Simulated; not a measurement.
# What other settings do to the phonons of TiTe2 (model cell, started as rutile), part 2 of 2

Which inputs matter for the phonons of TiTe2 (model cell, started as rutile), and which break the run?

DFT PBEsol, scalar-relativistic, plane waves, PAW.

So far. Step 2 (Zone-centre response): Before it was imposed, the acoustic sum rule was missed by 5.6e-5 eV/Å². Small misses are needed for a sound result but don't prove that mesh and cutoff are converged. The lowest optical mode is real, 20.5 cm⁻¹. Step 3 (The dispersion): Symmetry leaves 2 wavevectors to solve. The lowest mode among them, the acoustic zeros apart, lies at Γ and is real, 20.5 cm⁻¹.

The structure was built from a prototype and need not be the compound's stable phase.

## Step 5: Test: a typed displacement of 0.0005 Å

The change under test: a typed displacement of 0.0005 Å. A short step drowns in force noise and a long one picks up anharmonic terms. Against the base run the input also has finite displacements, to which this key belongs, in place of linear response, in the unit cell.

The input, input.yaml:

```yaml
crystal:
  lattice:
    - [6.6897527921, 0.0, 0.0]
    - [0.0, 6.6897527921, 0.0]
    - [0.0, 0.0, 3.6367582131]
  atoms:
    - { symbol: Ti, position: [0.0, 0.0, 0.0] }
    - { symbol: Ti, position: [0.5, 0.5, 0.5] }
    - { symbol: Te, position: [0.2934602054, 0.2934602054, 0.0] }
    - { symbol: Te, position: [0.7065397946, 0.7065397946, 0.0] }
    - { symbol: Te, position: [0.7934602054, 0.2065397946, 0.5] }
    - { symbol: Te, position: [0.2065397946, 0.7934602054, 0.5] }
kpoints:
  mp_grid: { grid: [6, 6, 8] }
hamiltonian:
  xc: pbesol
scf:
  occupations: { method: methfessel_paxton, width: 0.15 }
output:
  eigenvalues: true
phonons:
  method: fd
  supercell: [1, 1, 1]
  amplitude: 0.0005
```

Run with:

```console
> dft run input.yaml --threads 8 --pin off --max-ram 14336MiB --backend cpu --events-out ev --progress --plain --runs-dir out
```

Numbers of over 12 decimals in the logs are rounded to 6 here.

The program printed:

```text
[...]
Crystal: 6 atoms, lattice volume = 162.755 Å³
Basis set: ecut = 420 eV, 3141 PW (Γ), exchange–correlation on 90×90×50 points (8 copies of the dense FFT grid, shifted against one another)
Bands: 53, of which v1, the nominal top of the filled ones, is band 44 counted from 1 (43 counted from 0)
Symmetry: 16 space group operations
k-points: 50 of 288
[...]
SCF iter   1: F=—  HF=-32557.406407 eV  |F-HF|=—  |Δ(HF+E_count)|=         —  Δρ=3.41e-3  dr2=2.40e-2  ethr=1.77e-3  ⟨swp⟩=7.5  Hψ=10187  notcnv=0
[...]
SCF iter  10: F=-32557.395774 eV  HF=-32557.395774 eV  |F-HF|=1.82e-11  |Δ(HF+E_count)|=  1.09e-11  S|Δr|=    0.00e0  Δρ=1.19e-8  dr2=1.86e-13  ethr=1.00e-12  ⟨swp⟩=11.4  Hψ=12070  notcnv=0
SCF 1 converged in 10 iterations: F = -32557.395774 eV  dr2 = 1.86e-13
[...]
Symmetry: 1 space group operations
k-points: 148 of 288 (time reversal used)
[...]
iter 1 solved again at ethr=7.41e-10 eV; its pass at ethr=3.10e-3 eV (dr2=6.52e-7 eV) is discarded
[...]
SCF iter   7: F=-32557.395773 eV  HF=-32557.395773 eV  |F-HF|=3.64e-12  |Δ(HF+E_count)|=    0.00e0  S|Δr|=    0.00e0  Δρ=1.24e-8  dr2=2.26e-13  ethr=1.00e-12  ⟨swp⟩=5.0  Hψ=26533  notcnv=0
SCF 2 converged in 7 iterations: F = -32557.395773 eV  dr2 = 2.26e-13
Symmetry: 2 space group operations
k-points: 100 of 288 (time reversal used)
[...]
SCF iter   7: F=-32557.395773 eV  HF=-32557.395773 eV  |F-HF|=7.28e-12  |Δ(HF+E_count)|=    0.00e0  S|Δr|=    0.00e0  Δρ=6.52e-9  dr2=6.85e-14  ethr=1.00e-12  ⟨swp⟩=5.0  Hψ=17129  notcnv=0
SCF 3 converged in 7 iterations: F = -32557.395773 eV  dr2 = 6.85e-14
k-points: 89 of 288 (time reversal used)
[...]
SCF iter   8: F=-32557.395773 eV  HF=-32557.395773 eV  |F-HF|=3.64e-12  |Δ(HF+E_count)|=  1.09e-11  S|Δr|=    0.00e0  Δρ=3.63e-9  dr2=2.48e-14  ethr=1.00e-12  ⟨swp⟩=5.0  Hψ=15431  notcnv=0
SCF 4 converged in 8 iterations: F = -32557.395773 eV  dr2 = 2.48e-14
[...]
SCF iter  10: F=-32557.395773 eV  HF=-32557.395773 eV  |F-HF|=7.28e-12  |Δ(HF+E_count)|=    0.00e0  S|Δr|=    0.00e0  Δρ=3.63e-10  dr2=3.31e-16  ethr=1.00e-12  ⟨swp⟩=4.0  Hψ=14003  notcnv=0
SCF 5 converged in 10 iterations: F = -32557.395773 eV  dr2 = 3.31e-16
[...]
SCF converged after 10 iterations
[...]
Free energy (F): -32557.395774 eV
[...]
Internal energy: -32557.393738 eV  (E = F + TS)
E sigma→0 (E₀):  -32557.395265 eV
Entropy (-TS):   -0.002036 eV (-0.339 meV/atom)
Fermi energy:    9.992249 eV
[...]
--- Forces (eV/Å), atoms counted from 1 ---
  atom   1  Ti     0.00000000    -0.00000000     0.00000000
  atom   2  Ti     0.00000000     0.00000000     0.00000000
  atom   3  Te     0.00036779     0.00036779     0.00000000
  atom   4  Te    -0.00036779    -0.00036779     0.00000000
  atom   5  Te     0.00036779    -0.00036779     0.00000000
  atom   6  Te    -0.00036779     0.00036779     0.00000000
  max |Σ_I F_I| component: 8.67e-19 eV/Å
--- Band table (eV; the first three rows and the last of 50) ---
  k-point 0: bands = [... 40 lower, 9.5431, 9.7199, 9.7450, 10.3157, 10.3157, 10.5934, 10.5934, 11.2681, ... 5 higher]
  k-point 1: bands = [... 40 lower, 9.3624, 9.7439, 9.7439, 9.8408, 10.1612, 10.8219, 11.0014, 11.0014, ... 5 higher]
  k-point 2: bands = [... 40 lower, 8.0053, 8.9072, 8.9072, 10.1084, 10.2365, 10.5680, 10.8459, 11.2943, ... 5 higher]
  k-point 49: bands = [... 40 lower, 8.8251, 8.8251, 9.1512, 9.1512, 10.6945, 10.6945, 10.7879, 10.7879, ... 5 higher]
--- Phonons: 4 displaced members + reference (amplitude 0.0005 Å, Σ member SCF iterations 32) ---
  symmetry images taken by strict's conditions (phonons.symmetry_images: auto; settled by no image being taken that strict refuses)
  ASR residual: 4.443e-4 → 0.000e0 eV/Å²; symmetrization residual: 1.200e-4 eV/Å²
  largest component of a force at the reference: 3.7e-4 eV/Å
  ASR residual per site (eV/Å²): 4.44e-4 4.44e-4 1.37e-4 1.37e-4 1.37e-4 1.37e-4
[...]
```

Elapsed: 57 s, on 8 threads of Arm Neoverse V1, shared host; peak memory 1.3 GiB.

Numbers from this step:

```
sum-rule residual before enforcement : 4.44e-4 eV/Å²
lowest optical zone-centre mode      : 20.47 cm⁻¹
```

Patterns of degenerate modes are one choice out of their space. Modes at Γ, with each element's share of the kinetic energy:

```csv
mode,frequency (cm⁻¹),symmetry,Ti %,Te %
1,0.0,acoustic,16,84
2,0.0,acoustic,16,84
3,0.0,acoustic,16,84
4,20.5,B1g,0,100
5,78.5,Eu,13,87
6,78.5,Eu,13,87
7,80.1,B1u,4,96
8,84.6,A2g,0,100
9,106.6,Eg,0,100
10,106.6,Eg,0,100
11,141.1,A2u,84,16
12,143.0,B1u,96,4
13,152.2,A1g,0,100
14,172.2,B2g,0,100
15,198.6,Eu,82,18
16,198.6,Eu,82,18
17,292.9,Eu,89,11
18,292.9,Eu,89,11
```

With finite displacements and a typed displacement of 0.0005 Å in place of linear response, the modes at Γ move by less than 0.1 cm⁻¹.

## Step 6: What came out

| Item | Value |
| --- | --- |
| highest optical mode at the zone centre (no LO-TO term), base | 293 cm⁻¹ |
| lowest optical zone-centre mode, base | 20.5 cm⁻¹ |
| highest optical mode at the zone centre (no LO-TO term), a typed displacement of 0.0005 Å | 293 cm⁻¹ |
| lowest optical zone-centre mode, a typed displacement of 0.0005 Å | 20.5 cm⁻¹ |

In words: With SCF threshold 1e-05 eV the run was stopped at its time limit after 94 s, which says nothing on the setting. With finite displacements and a typed displacement of 0.0005 Å in place of linear response, the modes at Γ move by less than 0.1 cm⁻¹. The q mesh is too sparse to interpolate, so only the solved wavevectors are given. With no gap, or one that is small against the smearing, the frequencies hang on the k mesh and the smearing, most of all near Kohn anomalies. A semilocal functional can close a gap that the real compound would have, so the metallic treatment may be an artefact of the level. Spin-orbit coupling is left out, which can matter for the heavy elements here. The starting cell was built on a prototype and not taken from a measurement, so the phase need not exist. These are harmonic frequencies at zero temperature: anharmonic shifts, linewidths and thermal expansion are left out.

[Logs are printed without paths, hosts, clocks, repeated set-up lines and the standing remarks that a program may print on its own settings, such as how far it seeks lower states.]

[Hosts, paths, dates, database ids (printed as entryN), source tags and the programs' standing remarks are cut or masked in the printed files.]
